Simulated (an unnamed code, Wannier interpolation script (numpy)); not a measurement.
## Spin Hall response of honeycomb sheet of GaP

How well does honeycomb sheet of GaP turn a charge current into a spin current?

Program: the unnamed code. Level of theory: PBE, plane waves, spinors with spin–orbit coupling; Wannier interpolation. Results are calculated unless marked as measured.

This is a report of a sequence of runs, with most program output left out.

## Step 1: The starting structure

The cell holds 2 atoms: 1 Ga and 1 P. Its edges and angles: a = 3.828 Å, b = 3.828 Å, c = 13.600 Å, α = 90.0°, β = 90.0°, γ = 120.0°. own sheet built from covalent radii, 13 A of vacuum; start for a relaxation. Vacuum lies along c.

 

## Step 2: Coarse relaxation

The built sheet is only a guess, so atoms and in-plane cell are relaxed first, cheaply: no spin–orbit coupling and a coarse mesh. The height of the cell is held.

input.yaml

```yaml
crystal:
  lattice:
    - [3.827832, 0.0, 0.0]
    - [-1.913916, 3.315, 0.0]
    - [0.0, 0.0, 13.6]
  atoms:
    - { symbol: Ga, position: [0.33333333, 0.66666667, 0.52205882] }
    - { symbol: P, position: [0.66666667, 0.33333333, 0.47794118] }
kpoints:
  mp_grid: { grid: [5, 5, 1] }
scf:
  occupations: { method: fermi_dirac, width: 0.05 }
  max_iter: 100
hamiltonian:
  xc: pbe
relax:
  adjacent_minimum: "off"
  f_tol: 0.05
  max_steps: 40
  cell: { fix: [c, alpha, beta] }
```

Launch:

```console
$ dft run input.yaml --threads 4 --pin off --max-ram 10240MiB --backend cpu --events-out ev --progress --plain --runs-dir out
```

It took 3.9 s on 4 threads of Arm Neoverse V2, shared host; peak memory 0.38 GiB.

The steps of the relaxation:

```tsv
step	energy less that of the first step (eV)	largest force component (eV/Å)	pressure (GPa)	volume (Å³)
1	0.0000	0.3647	0.38	172.57
2	-0.0381	0.1637	-0.04	177.73
3	-0.0439	0.0673	-0.10	179.00
4	-0.0453	0.0080	-0.03	178.97
5*	-0.0457	0.0082	-0.03	178.97
```

Relaxation steps marked * repeat the geometry before them on a plane-wave basis chosen anew for their cell, so energy and pressure can jump there.

The run keeps the 6 symmetry operations that it works with, so distortions that break them were not tested.

```tsv
cell as run	before	after	change
a (Å)	3.828	3.898	+1.8 %
b (Å)	3.828	3.898	+1.8 %
```

The atoms that moved most (Å, along periodic axes as changes of fractional coordinates times the final cell, across vacuum about the mean position):

```tsv
atom	dx	dy	dz	length
Ga1	0.000	0.000	-0.101	0.101
P2	0.000	0.000	0.101	0.101
```

Final coordinates:

```xyz
2
Lattice="3.8981 0.0000 0.0000 -1.9490 3.3758 0.0000 0.0000 0.0000 13.6000" Properties=species:S:1:pos:R:3
Ga    0.0000    2.2506    6.9986
P     1.9490    1.1253    6.6014
```

## Step 3: Relaxation

A finer mesh and a tighter force limit carry the relaxation on; a new start also renews the basis for the changed cell.

input.yaml

```yaml
crystal:
  lattice:
    - [3.8980778857, 0.0, 0.0]
    - [-1.9490389428, 3.3758344749, 0.0]
    - [0.0, 0.0, 13.6]
  atoms:
    - { symbol: Ga, position: [0.3333333333, 0.6666666667, 0.5146059327] }
    - { symbol: P, position: [0.6666666667, 0.3333333333, 0.4853940673] }
kpoints:
  mp_grid: { grid: [7, 7, 1] }
scf:
  occupations: { method: fermi_dirac, width: 0.05 }
  max_iter: 100
hamiltonian:
  xc: pbe
relax:
  adjacent_minimum: "off"
  f_tol: 0.01
  max_steps: 60
  cell: { fix: [c, alpha, beta] }
```

The job ended after 1.2 s (4 threads; peak memory 0.39 GiB; 4 s of CPU time).

Little changed from the start: no atom moved by 0.005 Å and no cell edge by 0.1 %.

## Step 4: Self-consistent run

Without spin–orbit coupling the spin Hall conductivity of a non-magnetic crystal vanishes, so the run uses two-component states. It also sets the energy scale for the windows of the Wannier step. A path through the zone is solved too, as a test for the model.

input.yaml, the sections that differ from step 3:

```yaml
kpoints:
  mp_grid: { grid: [6, 6, 1] }
  band_path:
    path:
      - [0.0, 0.0, 0.0]
      - [0.5, 0.0, 0.0]
      - [0.3333333333, 0.3333333333, 0.0]
      - [0.0, 0.0, 0.0]
    npoints: 15
scf:
  occupations: { method: fermi_dirac, width: 0.05 }
  n_extra_bands: 10
  max_iter: 120
magnetization:
  noncollinear: true
  spin_orbit: true
output:
  write_bands: true
  eigenvalues: true
checkpoint:
  write: ck
# crystal, hamiltonian: as in step 3
# relax: removed
```

Run time: 8.8 s. Hardware: 4 threads; peak memory 0.71 GiB; 32 s of CPU time.

Read from the output:

- Fermi energy: -1.764 eV
- gap, the smaller of mesh and path: 1.652 eV

The run, held to time reversal, converged; its Fermi energy lies at -1.76 eV on this program's zero.

## Step 5: Topological invariants

The run restarts from the converged density, follows the filled states over planes of the zone, and reads parities where the symmetry of the state allows it.

input.yaml, the sections that differ from step 4:

```yaml
kpoints:
  mp_grid: { grid: [6, 6, 1] }
checkpoint:
  read: ck
output:
  topological_invariants: true
# crystal, scf, hamiltonian, magnetization: as in step 4
```

It took 6.4 s on 4 threads; peak memory 0.7 GiB.

Planes of the zone:

```tsv
normal	place	result
b3	centre	ν = 0
```

The Z₂ index is 0: no edge states are protected by time reversal.

## Step 6: The Wannier set

The dense sums are done on a tight-binding model made from this coarse mesh. The frozen window covers the Fermi energy, where the model has to be best; the outer window reaches high to give the trial orbitals states to project on.

Trial orbitals: Ga 4s, Ga 4p, P 3s and P 3p (16 spinor functions). The windows are counted from -1.78 eV, midway between the highest filled and the lowest empty state of the run before: outer to 11.8 eV above it, frozen to 3.7 eV.

Edit input.yaml of step 5 so:

```diff
@@ -22,2 +22,10 @@
 output:
-  topological_invariants: true
+  wannier:
+    kmesh: [4, 4, 1]
+    projections:
+      - { species: Ga, l: s, shell: 4 }
+      - { species: Ga, l: p, shell: 4 }
+      - { species: P, l: s, shell: 3 }
+      - { species: P, l: p, shell: 3 }
+    seedname: w
+    disentanglement: { window: [-13.74, 10.05], frozen_window: [-13.74, 1.93] }
```

Run time: 11 s. Hardware: 4 threads; peak memory 0.74 GiB; 43 s of CPU time.

The run wrote the overlaps, projections and energies for the next step.

## Step 7: Interpolation on dense meshes

The spin Berry curvature peaks sharply where spin–orbit coupling splits states near the Fermi energy, so the sum is repeated on finer meshes, and a temperature smooths the occupation step.

A script picks the subspace from the projections, lowers the spread by a short descent, and takes spin and orbital operators from the orthonormalised projections. Pairs of states closer than 0.02 eV are damped in the spin and orbital sums (the key broadening serves the optics alone). Meshes are rounded to multiples of the Wannier mesh, and the results are averaged over the point group, which imposes its zeros and equalities. The tops of the windows are set anew from the energies on the Wannier mesh. The cell holds 13.6 Å along the normal, vacuum included. Logs give S/cm of that cell; tables and results give the sheet's conductance, and components with a current or field along the normal have no meaning.

berry.in

```
seed = w
model = projections
fermi_energy = -1.77925
temperature = 300
threads = 4
meshes = 48 48 1  104 104 1  156 156 1
reduce_mesh = true
outer_window = -13.74 9.60
frozen_window = -13.74 2.05
subspace_iterations = 15
spread_steps = 150
start = atomic
broadening = 0.1
plane = -0.5 -0.5 -0.0  1 0 0  0 1 0
plane_points = 61
bands_file = bands.tsv
path = 0 0 0  0.5 0 0  0.33333333 0.33333333 0  0 0 0
check_window = 2.33
```

Launch:

```console
$ python berry.py berry.in
```

Run time: 2.3 s. Hardware: 4 threads; peak memory 0.09 GiB; 4.9 s of CPU time.

The model misses the run's bands near the Fermi energy by more than 50 meV r.m.s. or 400 meV, so its sums are not taken as properties.

Read from the output:

```
least singular value of the projections            : 0.2832
miss along the path near the Fermi energy, r.m.s.  : 0.06959 eV
miss along the path near the Fermi energy, largest : 0.2100 eV
```

## Step 8: Outcome

* Hall conductivities: none obtained

What this shows: No Hall value is taken from this chain: the model missed its limits, as told above.

[Logs and program files are shortened in this print: banners, set-up blocks, solver, clock and traceback lines can be left out without a mark of their own.]

[Logs are printed without paths, hosts, clocks, repeated set-up lines and the standing remarks that a program may print on its own settings, such as how far it seeks lower states.]

[Hosts, paths, dates, database ids (printed as entryN), source tags and the programs' standing remarks are cut or masked in the printed files.]

[Where a cell is said to come from a database of computed structures, the database is the Materials Project.]

[Lattice constants of own cells that a recipe calls measured were typed without a cited source.]
